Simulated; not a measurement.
# Calculated records

**HAuS2: relaxing a made-up structure**

It takes space group Pmn2_1 (No. 31, orthorhombic). The conventional cell has a = 3.537 Å, b = 9.592 Å, c = 5.411 Å, α = 90.00°, β = 90.00°, γ = 90.00°. Nearest to Au lie 4 S at 2.36 to 2.39 Å. Nearest to S lie 1 H at 2.20 Å and 2 Au at 2.36 Å. S has 1 H at 1.41 Å and 2 Au at 2.39 Å nearest. Nearest to H lie 1 S at 1.41 Å. Farther neighbours and most contacts between anions are not listed.

```
method               : DFT, PBE, plane-wave PAW, files of the set soft_1, scalar-relativistic, no spin, cell and ions relaxed at zero pressure; PAW set soft_1 (and 1 further level or step)
program              : unnamed code
settings of one run  : cutoff 420 eV, 7×3×5 k-mesh, Fermi-Dirac occupations, smearing width 0.05 eV, PAW set soft 1
cost                 : 2 runs, 42 s in all on 4 threads of Intel Xeon Platinum 8559C (Emerald Rapids), shared host (the runs of this entry)
notes                : Spin-orbit coupling is left out, which can matter for elements this heavy.
space group, relaxed : Pmn2_1
conventional cell    : a = 3.537, b = 9.592, c = 5.411 Å; α = 90.0°, β = 90.0°, γ = 90.0°
volume per atom      : 22.95 Å³ (guess 22.30)
```

HAuS2 relaxes to Pmn2_1 with a = 3.537, b = 9.592 and c = 5.411 Å. The guessed volume was 3 % too small.

**HAuS2: relaxing a made-up structure**

The structure is monoclinic, space group C2/m (No. 12). The conventional cell has a = 9.504 Å, b = 3.545 Å, c = 5.199 Å, α = 90.00°, β = 96.24°, γ = 90.00°. Au has 4 S at 2.37 Å nearest. Nearest to S lie 1 H at 1.66 Å and 2 Au at 2.37 Å. H has 2 S at 1.66 Å nearest. Farther neighbours and most contacts between anions are not listed.

```
method               : DFT, PBE, plane-wave PAW, files of the set soft_1, scalar-relativistic, no spin, cell and ions relaxed at zero pressure; PAW set soft_1 (and 1 further level or step)
program              : unnamed code
settings of one run  : cutoff 420 eV, 8×8×5 k-mesh, Fermi-Dirac occupations, smearing width 0.05 eV, PAW set soft 1
cost                 : 2 runs, 24 s in all on 4 threads of Intel Xeon Platinum 8559C (Emerald Rapids), shared host (the runs of this entry)
notes                : Spin-orbit coupling is left out, which can matter for elements this heavy.
space group, relaxed : C2/m
conventional cell    : a = 9.504, b = 3.545, c = 5.199 Å; α = 90.0°, β = 96.2°, γ = 90.0°
volume per atom      : 21.76 Å³ (guess 22.76)
```

HAuS2 relaxes to C2/m with a = 9.504, b = 3.545 and c = 5.199 Å. The guessed volume was 5 % too large.

[Logs are printed without paths, hosts, clocks, repeated set-up lines and the standing remarks that a program may print on its own settings, such as how far it seeks lower states.]

[Hosts, paths, dates, database ids (printed as entryN), source tags and the programs' standing remarks are cut or masked in the printed files.]
